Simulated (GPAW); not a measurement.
# 1T-SbTeI monolayer: dipole along the normal against field, fitted and tested on a withheld row

System: 1T-SbTeI monolayer, 1 I, 1 Sb and 1 Te in the cell. Cell as run: a = 4.316, b = 4.316, c = 17.705 Å, angles 90.0, 90.0, 120.0°, 3 atoms. From the study “Screening of a field by 1T-SbTeI monolayer”.

Method: GPAW, PAW setups; layer in a repeated cell with vacuum, relaxation of atoms and in-plane cell; induced dipole against applied field (GPAW 26.7.0). Settings shared by all rows: cutoff 400 eV. The levels nearest the Fermi level on the mesh lie 1.18 eV apart, so the slab is gapped there: the smearing puts the Fermi level inside the gap, and from either face the ionisation energy is the work function plus 0.64 eV. Both are Kohn-Sham levels on the mesh, and semilocal gaps are too small, so the affinity tends to come out too large and the ionisation energy too small. The relaxation of atoms and cell ran in a fully periodic cell without the dipole layer, so the atoms of this polar layer felt a small spurious field. The layer's cell and atoms come from the relaxation; spin-orbit coupling and temperature are left out.

Computed values, one withheld:

```tsv
field (V/Å)	dipole along the normal (e·Å)
-0.2	-0.0674
-0.1	-0.0135
-0.05	?
0	0.0403
0.05	0.0673
0.1	0.0942
0.2	0.1480
0.3	0.2018
```

**Question.** Fit the rows given and predict the dipole along the normal at field = -0.05 V/Å.

**Law.** In a weak field the induced dipole is proportional to the field, so the points should lie on a straight line whose intercept is the permanent dipole. In symbols, p = c0 + c1 F, with dipole along the normal in e·Å.

**Fit.** Least squares on 7 rows: the means are 0.05 for F and 0.0672429 for the value; the sums about the means are Sxx = 0.175 and Sxy = 0.09422. So c1 = Sxy/Sxx = 0.5384 and c0 = 0.0672429 − c1 × 0.05 = 0.040323.

```tsv
field (V/Å)	computed	fit	computed − fit
-0.2	-0.0674	-0.06736	-0.00004
-0.1	-0.0135	-0.01352	0.00002
0	0.0403	0.04032	-0.00002
0.05	0.0673	0.06724	0.00006
0.1	0.0942	0.09416	0.00004
0.2	0.1480	0.14800	0.00000
0.3	0.2018	0.20184	-0.00004
```

The slope, 0.538 e Å²/V, is the response of the cell; times 14.40 eV Å it is a polarisability volume α of 7.75 Å³. Over the cell's area of 16.13 Å², 4πα/A = 6.04 Å, which in a slab model is d (1 − 1/ε).

**Prediction.** At field = -0.05 V/Å the law predicts 0.01340 e·Å. The computed value is 0.0134 e·Å, within one unit of its last digit of the prediction. The row lies between fitted rows, so this is an interpolation. The miss is of the size of the rounding of the printed values.

Measured cost of this study's runs, whether or not they are used above (GPAW, whole script, PBE, SbTeI, 3 atoms, k-mesh 9×9, cutoff 400 eV): 8 runs, 24 to 73 s each, on 1 thread of Arm Neoverse V1, shared host.

[Logs are printed without paths, hosts, clocks, repeated set-up lines and the standing remarks that a program may print on its own settings, such as how far it seeks lower states.]

[Hosts, paths, dates, database ids (printed as entryN), source tags and the programs' standing remarks are cut or masked in the printed files.]
